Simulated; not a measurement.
# How settings change the result for hcp Mg, size series (64 atoms), part 2 of 2

Aim: see how far forces, energy and pressure of hcp Mg, size series (64 atoms) move when the settings change, and what each change costs. A setting counts as converged where the r.m.s. difference of forces stays under 1 % of the r.m.s. force.

Kohn-Sham DFT, PBE, PAW (set soft_2), plane waves.

So far. Step 4 (Γ point alone): Forces differ from the reference by 28 meV/Å r.m.s., 20 % of their size, far over a tolerance of 1 %; the energy by -6.6 meV/atom. The setting is coarser than the default on purpose. Step 5 (Cutoff 500 eV): Forces differ from the reference by 0.007 meV/Å r.m.s., 0.0047 % of their size, well within a tolerance of 1 %; the energy by -0.16 meV/atom.

**6. Dispersion D3(BJ)**

Semilocal functionals miss long-range dispersion, so a term for it is added. Such a term doesn't depend on the density, so the levels stay.

This step: Kohn-Sham DFT, PBE+D3(BJ), PAW (set soft_2), plane waves.

input.yaml reads:

```yaml
crystal:
  lattice:
    - [12.836, 0.0, 0.0]
    - [-6.418, 11.1163, 0.0]
    - [0.0, 0.0, 10.422]
  atoms:
    [... the 64 atom lines of step 2 ...]
kpoints:
  mp_grid: { grid: [2, 2, 2] }
hamiltonian:
  xc: pbe
  dispersion: d3bj
scf:
  occupations: { method: fermi_dirac, width: 0.1 }
output:
  forces: true
  stress: true
  populations: true
  dos:
    method: { smearing: { sigma: 0.15 } }
    de: 0.1
    projected: { site_lists: { Mg: [Mg] } }
  eigenvalues: true
```

Command:

```bash
$ dft run input.yaml --threads 8 --pin off --max-ram 15872MiB --backend cpu --events-out ev --progress --plain --runs-dir out
```

Numbers of over 12 decimals in the logs are rounded to 6 here.

The log of the run:

```text
[...]
Crystal: 64 atoms, lattice volume = 1487.103 Å³
Basis set: ecut = 420 eV, 29123 PW (Γ), exchange–correlation on 180×180×144 points (8 copies of the dense FFT grid, shifted against one another)
Bands: 384, of which v1, the nominal top of the filled ones, is band 320 counted from 1 (319 counted from 0)
Symmetry: 1 space group operations
[...]
k-points: 8
[...]
SCF iter   1: F=—  HF=-123141.559082 eV  |F-HF|=—  |Δ(HF+E_count)|=         —  Δρ=1.33e-3  dr2=3.95e-2  ethr=1.77e-3  ⟨swp⟩=10.2  Hψ=12528  notcnv=0  defer=39
[...]
SCF iter   5: F=—  HF=-123141.559323 eV  |F-HF|=—  |Δ(HF+E_count)|=   5.52e-4  Δρ=7.80e-6  dr2=1.19e-6  ethr=2.49e-9  ⟨swp⟩=2.2  Hψ=4587  notcnv=0  defer=32
SCF iter   6: F=-123141.559323 eV  HF=-123141.559323 eV  |F-HF|=2.00e-8  |Δ(HF+E_count)|=   2.28e-7  Δρ=1.74e-6  dr2=7.29e-8  ethr=1.56e-11  ⟨swp⟩=12.1  Hψ=14119  notcnv=0
SCF 1 converged in 6 iterations: F = -123141.559323 eV  dr2 = 7.29e-8
[...]
SCF converged after 6 iterations
Free energy (F): -123141.559323 eV
[...]
Internal energy: -123140.973466 eV  (E = F + TS)
E sigma→0 (E₀):  -123141.266394 eV
Entropy (-TS):   -0.585857 eV (-9.154 meV/atom)
Fermi energy:    5.520830 eV
[...]
Σ components = -123141.559323   (vs F -123141.559323, Δ=0.00e0)
--- Forces (eV/Å), atoms counted from 1 ---
  atom   1  Mg     0.17431434     0.03038061    -0.30843123
  atom   2  Mg     0.05009983     0.13374511     0.06624713
  atom   3  Mg     0.08245902    -0.00303217    -0.12382373
  atom   4  Mg    -0.16276837     0.04334439    -0.05861539
[...]
atom  64  Mg     0.08160667    -0.02079047     0.18813824
  max |Σ_I F_I| component: 1.81e-6 eV/Å
--- Stress (GPa, compression-positive) ---
       -2.459974      -0.023536       0.014410
       -0.023536      -2.466354      -0.016265
        0.014410      -0.016265      -1.756070
  P = ⅓ Tr σ = -2.2275 GPa (-22.275 kbar)
--- Band table (eV; the first three rows and the last of 8) ---
[...]
--- Löwdin populations: 64 sites ---
  site symbol       q [e]
     0     Mg      9.4520
     1     Mg      9.4527
     2     Mg      9.4520
[...]
63     Mg      9.4513
  spilling = 0.054783 (of n_electrons = 640.000000)
```

Elapsed: 80 s, on 8 threads of Arm Neoverse V2, shared host; peak memory 12 GiB; 10 min of CPU time.

Forces differ from the reference by 0.99 meV/Å r.m.s., 0.68 % of their size; the pressure by -1.9 GPa.

**7. Accuracy high**

The program's preset is set to high. The cutoff stays at 420 eV, so this doesn't test the plane-wave basis.

This step: Kohn-Sham DFT, PBE, PAW (set soft_2), plane waves.

input.yaml, as its differences from that of step 6:

```diff
@@ -11,3 +11,2 @@
   xc: pbe
-  dispersion: d3bj
 scf:
@@ -19,3 +18,3 @@
   dos:
-    method: { smearing: { sigma: 0.15 } }
+    method: { smearing: { sigma: 0.1 } }
     de: 0.1
@@ -23 +22,2 @@
   eigenvalues: true
+accuracy: high
```

The log of the run:

```text
[...]
Crystal: 64 atoms, lattice volume = 1487.103 Å³
Basis set: ecut = 420 eV, 29123 PW (Γ), exchange–correlation on 200×200×160 points (8 copies of the dense FFT grid, shifted against one another)
Bands: 384, of which v1, the nominal top of the filled ones, is band 320 counted from 1 (319 counted from 0)
Symmetry: 1 space group operations
[...]
k-points: 8
[...]
SCF iter   1: F=—  HF=-123123.628612 eV  |F-HF|=—  |Δ(HF+E_count)|=         —  Δρ=1.33e-3  dr2=3.95e-2  ethr=1.77e-3  ⟨swp⟩=10.2  Hψ=12528  notcnv=0  defer=39
[...]
SCF iter   7: F=—  HF=-123123.628884 eV  |F-HF|=—  |Δ(HF+E_count)|=   1.99e-9  Δρ=4.08e-7  dr2=3.33e-9  ethr=1.08e-11  ⟨swp⟩=2.5  Hψ=3621  notcnv=0
SCF iter   8: F=-123123.628884 eV  HF=-123123.628884 eV  |F-HF|=4.37e-11  |Δ(HF+E_count)|=  1.46e-11  Δρ=1.09e-7  dr2=1.69e-10  ethr=1.00e-12  ⟨swp⟩=4.0  Hψ=8777  notcnv=0
SCF 1 converged in 8 iterations: F = -123123.628884 eV  dr2 = 1.69e-10
[...]
SCF converged after 8 iterations
Free energy (F): -123123.628884 eV
[...]
Internal energy: -123123.043025 eV  (E = F + TS)
E sigma→0 (E₀):  -123123.335954 eV
Entropy (-TS):   -0.585858 eV (-9.154 meV/atom)
Fermi energy:    5.520829 eV
[...]
Σ components = -123123.628884   (vs F -123123.628884, Δ=0.00e0)
--- Forces (eV/Å), atoms counted from 1 ---
  atom   1  Mg     0.17477216     0.03080281    -0.30793894
  atom   2  Mg     0.05087604     0.13383214     0.06610432
  atom   3  Mg     0.08257402    -0.00352376    -0.12245264
  atom   4  Mg    -0.16178687     0.04256297    -0.05919190
[...]
atom  64  Mg     0.08083220    -0.02097944     0.18654611
  max |Σ_I F_I| component: 1.46e-7 eV/Å
--- Stress (GPa, compression-positive) ---
       -0.537913      -0.023679       0.014516
       -0.023679      -0.544252      -0.016310
        0.014516      -0.016310       0.164918
  P = ⅓ Tr σ = -0.3057 GPa (-3.057 kbar)
--- Band table (eV; the first three rows and the last of 8) ---
[...]
--- Löwdin populations: 64 sites ---
  site symbol       q [e]
     0     Mg      9.4520
     1     Mg      9.4527
     2     Mg      9.4520
[...]
63     Mg      9.4513
  spilling = 0.054783 (of n_electrons = 640.000000)
```

Wall time 89 s (8 threads); peak memory 12 GiB; 11 min of CPU time.

Forces differ from the reference by 0.005 meV/Å r.m.s., 0.0036 % of their size, well within a tolerance of 1 %.

**8. Support functions low**

With localised support functions most steps grow linearly with size, though the diagonalisation grows faster unless the density matrix is cut; this run measures error and cost at this size. The level low gives here a grid of 54×54×48 points and a radius of 4.27 Å.

This step: Kohn-Sham DFT, PBE, PAW (set soft_2), localised support functions (low).

input.yaml, the sections that differ from step 7:

```yaml
scf:
  occupations: { method: fermi_dirac, width: 0.1 }
  eigensolver: { kind: { support_functions: { accuracy: low } } }
  max_iter: 150
output:
  forces: true
  stress: true
  eigenvalues: true
# crystal, kpoints, hamiltonian: as in step 7
# accuracy: removed
```

The log of the run:

```text
Warning: scf.eigensolver.kind.support_functions: disabling space-group detection — the functions' gradient is summed over unrotated k-points, so no spatial operation reduces the k-mesh or symmetrises the density; time reversal is kept, so that k and −k are solved as one point where they differ and the mesh holds both, and exact exchange and, on two spinor components, a DFT+U term hold to it where the run has them: [...]
settings of this run that can trade accuracy for cost: scf.eigensolver.kind.support_functions; scf.eigensolver.kind.support_functions.accuracy: low [...]
[...]
Crystal: 64 atoms, lattice volume = 1487.103 Å³
Basis set: ecut = 420 eV, 29123 PW (Γ), exchange–correlation on 180×180×144 points (8 copies of the dense FFT grid, shifted against one another)
Bands: 384, of which v1, the nominal top of the filled ones, is band 320 counted from 1 (319 counted from 0)
Symmetry: 1 space group operations
k-points: 8
[...]
Eigensolver: Support functions (low, 54×54×48 points, laid for a spacing of at most 0.246777 Å, radius 4.265223 Å, 1 species' potentials softened for the grid, 1 wholly corrected for its errors in the mean over positions, 1 with the egg-box correction, energy correction by stochastic trace)
[...]
SCF iter   1: F=—  HF=-123060.442866 eV  |F-HF|=—  |Δ(HF+E_count)|=         —  Δρ=7.11e-3  dr2=1.31e0  ethr=1.00e-1
[...]
SCF iter   8: F=—  HF=-123123.606408 eV  |F-HF|=—  |Δ(HF+E_count)|=   1.08e-2  Δρ=5.49e-5  dr2=4.39e-5  ethr=2.91e-8  κ⁻¹=7.9e-7(r=6)
SCF iter   9: F=-123123.612392 eV  HF=-123123.612393 eV  |F-HF|=1.14e-6  |Δ(HF+E_count)|=   5.99e-3  Δρ=1.91e-5  dr2=6.98e-6  ethr=6.86e-9
SCF 1 converged in 9 iterations: F = -123123.656312 eV  dr2 = 6.98e-6
[...]
SCF converged after 9 iterations
Stability not checked: this state was not tested for a lower state beside it, because the mixer in use, unlike msr1, does not test its closes by its own steps (another_mixer; see scf.mixing.algorithm and scf.lower_state_search)
Free energy (F): -123123.656312 eV
[...]
Internal energy: -123123.073296 eV  (E = F + TS)
E sigma→0 (E₀):  -123123.364804 eV
Entropy (-TS):   -0.583015 eV (-9.110 meV/atom)
Fermi energy:    5.521449 eV
[...]
Σ components = -123123.656312   (vs F -123123.656312, Δ=0.00e0)
--- Forces (eV/Å), atoms counted from 1 ---
  atom   1  Mg     0.17519728     0.03031381    -0.30856196
  atom   2  Mg     0.05088266     0.13374482     0.06645153
  atom   3  Mg     0.08303436    -0.00406570    -0.12303344
  atom   4  Mg    -0.16249338     0.04277473    -0.05950415
[...]
atom  64  Mg     0.08104323    -0.02067314     0.18696475
  max |Σ_I F_I| component: 3.97e-3 eV/Å
--- Stress (GPa, compression-positive) ---
       -0.545374      -0.016862       0.014444
       -0.016862      -0.543417      -0.016482
        0.014444      -0.016482       0.175413
  P = ⅓ Tr σ = -0.3045 GPa (-3.045 kbar)
--- Band table (eV; the first three rows and the last of 8) ---
[...]
```

The job ended after 3 min (8 threads; peak memory 2.5 GiB).

The program notes that the band table was not solved further than the SCF left it and it switched symmetry off.

Keys that differ from the reference: support_functions.accuracy = "low" and scf.max_iter = 150.

Forces differ from the reference by 0.44 meV/Å r.m.s., 0.30 % of their size, within a tolerance of 1 %; the energy by -0.43 meV/atom.

**9. The ladder side by side**

Differences are against the plane-wave reference (Kohn-Sham DFT, PBE, PAW (set soft_2), plane waves), whose r.m.s. force component is 0.145 eV/Å. Energies are set beside the reference only for runs with its functional, potentials and electron count. The program adds a Pulay correction for the finite basis to its stress, so pressure follows the cutoff otherwise than in a code without one. Times are for 8 threads of Arm Neoverse V2, shared host. The reference's time includes Bader charges, the DOS and grids, which some other runs skip.

| run | Δ force, r.m.s. (meV/Å) | share of r.m.s. force (%) | Δ energy (meV/atom) | Δ pressure (GPa) | cycles | time | host memory (GiB) |
| --- | --- | --- | --- | --- | --- | --- | --- |
| reference | - | - | - | - | 6 | 2.3 min | 12 |
| functional r2SCAN (500 eV) | 13.2 | 9.09 | - | -0.600 | 7 | 2.6 min | 12 |
| Γ point alone | 28.3 | 19.6 | -6.58 | -0.0057 | 8 | 9.1 s | 1.8 |
| cutoff 500 eV | 0.007 | 0.0047 | -0.158 | -0.001 | 6 | 1.7 min | 12 |
| dispersion D3(BJ) | 0.99 | 0.684 | - | -1.92 | 6 | 80 s | 12 |
| accuracy high | 0.005 | 0.0036 | 0 | 0 | 8 | 89 s | 12 |
| support functions low | 0.436 | 0.301 | -0.429 | 0.0013 | 9 | 3 min | 2.5 |

**10. What the reference run shows**

With the settings judged, the reference run is read for its physics.

Length of the force by element:

```csv
element,coordination,atoms,mean length of the force (eV/Å),spread,least,most
Mg,all,64,0.232,0.0954,0.0434,0.533
```

Bader charges by element:

| element | coordination | atoms | mean Bader charge (e) | spread | least | most |
| --- | --- | --- | --- | --- | --- | --- |
| Mg | all | 64 | 0 | 0.103 | -0.307 | 0.267 |

States in the cell by windows of 1 eV, zero at the Fermi level; the larger projections on atomic orbitals stand beside the total:

```
from (eV)  to (eV)  total  Mg s
      -14       -7    0.0   0.0
       -7       -6    5.6   5.6
       -6       -5   12.1  12.1
       -5       -4   16.5  16.1
       -4       -3   16.0  14.7
       -3       -2   21.2  17.9
       -2       -1   27.7  16.1
       -1        0   29.0  10.4
        0        1   31.9  11.4
        1        2   26.2   3.8
```

The curve was stored every 0.100 eV, coarse against its broadening of 0.08 eV, so these counts are rough.

The stored curve holds about 128 of the 640 electrons; the rest, give or take the few that broadening carries across the Fermi level, lie in deeper levels below its range.

The levels nearest the highest filled one (over half full), pooled over k-points and spins:

```csv
level less the highest filled one (eV),occupation
-0.102,1.53
-0.0658,1.38
-0.0642,1.38
-0.0281,1.21
-0.0102,1.13
0,1.07
0.205,0.26
0.219,0.23
0.223,0.223
0.225,0.218
0.225,0.218
0.231,0.206
```

Valence density in the ab plane at fractional z = 0.000, with atoms of Mg within 0.2 Å of it. It is the smooth field of the valence electrons, not physical close to the nuclei.

Values in e/Å³, 13 rows by 16 columns, each cell a mean:
```
 3  0  0  5  3  0  0  4  3  0  0  5  4  0  0  5
 0  0  0  0  0  0  0  0  0  0  0  0  0  0  0  0
 4  0  0  1  4  0  0  1  3  0  0  1  4  0  0  1
 8  0  0  8  6  0  0  7  7  0  0  6  6  0  0  5
 0  0  0  0  0  0  0  0  0  0  0  0  0  0  0  0
 1  0  0  0  2  0  0  0  1  0  0  0  1  0  0  0
 9  0  0  5 11  0  0  6 10  0  0  6 10  0  0  6
 0  0  0  0  0  0  0  0  0  0  0  1  0  0  0  0
 0  0  0  0  0  0  0  0  0  0  0  0  0  0  0  0
 9  0  0  6 11  0  0  6 10  0  0  4 12  0  0  7
 0  0  0  2  1  0  0  2  1  0  0  1  1  0  0  2
 0  0  0  0  0  0  0  0  0  0  0  0  0  0  0  0
 7  0  0  3  8  0  0  3  8  0  0  3  7  0  0  3
```
Columns run along a (12.8 Å), rows up along b (12.8 Å). Atoms in or near the plane, at fractional coordinates: Mg at (0.00, 0.00), Mg at (0.99, 0.25), Mg at (0.00, 0.50), Mg at (0.00, 0.75), Mg at (0.25, 0.00), Mg at (0.25, 0.25), Mg at (0.25, 0.50), Mg at (0.24, 0.75), Mg at (0.50, 0.00), Mg at (0.50, 0.25), Mg at (0.50, 0.50), Mg at (0.50, 0.75), Mg at (0.75, 0.99), Mg at (0.75, 0.25) and more.

Electrostatic potential energy in the ab plane at fractional z = 0.000, with atoms of Mg within 0.2 Å of it. With pseudopotentials it is smooth inside the atoms' cores, unlike the true potential.

Ten even steps from '0' (-74 eV) to '9' (7 eV), each cell a mean:
```
279999841269999851268999840268999841
899999877899999877899999877899999877
999999999999999999999999999999999999
999999999999999999999999999999999999
667999998668999998668999997657999998
026999962037999972027999962027999973
158999731279999841268999851379999851
899999877899999877899999888899999877
999999999999999999999999999999999999
999999999999999999999999999999999999
668999998657899998657999998768999998
027999972016999972027999973027999972
268999852268999851269999850158999851
899999988899999877899999876899999877
999999999999999999999999999999999999
999999999999999999999999999999999999
568999998667999998667999998667899997
038999962027999962027999972016999861
379999841269999841269999851268999741
899999877899999877899999887899999877
999999999999999999999999999999999999
999999999999999999999999999999999999
668999998668999998667999998668999998
037999972027999972027999972027999962
```
Columns run along a (12.8 Å; values clipped at the 3rd and 97th percentile), rows up along b (12.8 Å). Atoms in or near the plane, at fractional coordinates: Mg at (0.00, 0.00), Mg at (0.99, 0.25), Mg at (0.00, 0.50), Mg at (0.00, 0.75), Mg at (0.25, 0.00), Mg at (0.25, 0.25), Mg at (0.25, 0.50), Mg at (0.24, 0.75), Mg at (0.50, 0.00), Mg at (0.50, 0.25), Mg at (0.50, 0.50), Mg at (0.50, 0.75), Mg at (0.75, 0.99), Mg at (0.75, 0.25) and more.

Mean Bader charges: Mg -0.00 e.

**11. Local order**

Bonds and neighbours are counted at the geometry of the runs.

Density 1.74 g/cm³, 23.24 Å³ an atom.

Pair distribution function in bins of 0.1 Å:

| r (Å) | total |
| --- | --- |
| 2.85 | 0.00 |
| 2.95 | 0.07 |
| 3.05 | 1.42 |
| 3.15 | 8.65 |
| 3.25 | 10.10 |
| 3.35 | 1.45 |
| 3.45 | 0.00 |
| 3.55 | 0.00 |
| 3.65 | 0.00 |
| 3.75 | 0.00 |
| 3.85 | 0.00 |
| 3.95 | 0.00 |
| 4.05 | 0.00 |
| 4.15 | 0.00 |
| 4.25 | 0.00 |
| 4.35 | 0.18 |
| 4.45 | 1.80 |
| 4.55 | 2.51 |
| 4.65 | 0.86 |
| 4.75 | 0.05 |
| 4.85 | 0.00 |
| 4.95 | 0.02 |
| 5.05 | 0.11 |
| 5.15 | 0.52 |
| 5.25 | 0.48 |
| 5.35 | 0.28 |
| 5.45 | 2.25 |
| 5.55 | 5.91 |
| 5.65 | 2.49 |
| 5.75 | 0.09 |
| 5.85 | 0.00 |
| 5.95 | 0.44 |
| 6.05 | 1.97 |
| 6.15 | 2.69 |
| 6.25 | 0.88 |
| 6.35 | 1.00 |
| 6.45 | 1.49 |
| 6.55 | 0.16 |
| 6.65 | 0.00 |
| 6.75 | 0.00 |
| 6.85 | 0.00 |
| 6.95 | 0.02 |
| 7.05 | 0.61 |
| 7.15 | 2.18 |

Bonds by pair of elements; cutoffs follow the first minimum of g(r), held within bounds set by covalent radii, and pairs that aren't listed don't count as bonded:

```csv
pair A-B,cutoff (Å),bonds,mean length (Å),spread (Å),shortest (Å),B about A,A about B
Mg-Mg,3.73,384,3.21,0.068,2.99,12,12
```

How many atoms have how many bonded neighbours:

```csv
element,mean,12
Mg,12,64
```

The first maximum of g(r) stands at about 3.20 Å. By these cutoffs all Mg atoms have 12 bonded neighbours.

A closer look about Mg62, which bears the longest force: 13 atoms, nearest first, numbered in the order of the input, with positions taken from that point.

| atom | x | y | z | distance (Å) | bonds | Fx | Fy | Fz (eV/Å) |
| --- | --- | --- | --- | --- | --- | --- | --- | --- |
| Mg62 | 0.00 | 0.00 | 0.00 | 0.00 | 12 | -0.390 | 0.093 | 0.352 |
| Mg1 | 1.44 | 0.93 | -2.45 | 2.99 | 12 | 0.175 | 0.031 | -0.308 |
| Mg61 | -0.15 | -1.81 | -2.43 | 3.03 | 12 | 0.152 | -0.143 | -0.447 |
| Mg2 | 1.44 | 2.74 | 0.04 | 3.10 | 12 | 0.051 | 0.134 | 0.066 |
| Mg14 | 3.10 | -0.05 | 0.10 | 3.10 | 12 | 0.124 | 0.143 | 0.057 |
| Mg58 | 1.43 | -2.77 | 0.01 | 3.12 | 12 | 0.071 | -0.094 | 0.251 |
| Mg49 | -1.72 | 0.90 | -2.55 | 3.21 | 12 | -0.017 | 0.150 | 0.069 |
| Mg42 | -1.76 | -2.68 | 0.01 | 3.21 | 12 | 0.056 | -0.210 | 0.298 |
| Mg3 | 1.48 | 0.94 | 2.74 | 3.25 | 12 | 0.083 | -0.004 | -0.122 |
| Mg63 | -0.13 | -1.78 | 2.72 | 3.25 | 12 | -0.023 | -0.164 | -0.157 |
| Mg51 | -1.68 | 0.99 | 2.63 | 3.28 | 12 | -0.068 | -0.125 | -0.035 |
| Mg50 | -1.80 | 2.86 | 0.13 | 3.38 | 12 | 0.158 | -0.203 | -0.179 |
| Mg46 | -3.38 | 0.02 | 0.05 | 3.39 | 12 | 0.279 | 0.051 | 0.115 |

The column of bonds counts only the pairs Mg-Mg within 3.73 Å; other neighbours, such as metal atoms beside each other in a compound, aren't counted, and periodic images can show an atom twice.

**12. Outcome**

```json
{"free energy per atom": "-1923.8067 eV/atom", "density": "1.737 g/cm³", "pressure": "-0.3058 GPa", "r.m.s. force component": "0.1447 eV/Å", "wall time of the 7 DFT runs": "13 min"}
```

In words: Tightening the reference moves its forces by 0.0047 % with a cutoff of 500 eV and 0.0036 % with the preset high at the same cutoff, within the tolerance. No finished run tests a denser k-mesh on its own, so convergence there is open, and in a cell without a clear gap sampling can be the largest error. Of the other numerical variants, support functions low (0.30 %) stays within 1 % of the reference; Γ point alone (20 %) lies over 1 %. Among the changes of functional, dispersion, potentials or spin set against this reference, functional r2SCAN (500 eV) moves the forces most, by 13 meV/Å r.m.s. (9.1 %). At 64 atoms the run with support functions low takes roughly 1.3 times the time of plane waves (whose run also made extra analyses, so the like-for-like ratio is larger), in 9 SCF cycles against 6. Differences between support functions and plane waves include what basis error the plane-wave run still has.

Levels near the Fermi energy are neither full nor empty under the smearing, so no gap is quoted. Counting bonds as in the table, all Mg atoms have 12 bonded neighbours.

Caveats: The geometry was built by rule, was displaced at random and isn't relaxed at this level: its force components are 0.14 eV/Å r.m.s.

[Logs are printed without paths, hosts, clocks, repeated set-up lines and the standing remarks that a program may print on its own settings, such as how far it seeks lower states.]

[Hosts, paths, dates, database ids (printed as entryN), source tags and the programs' standing remarks are cut or masked in the printed files.]
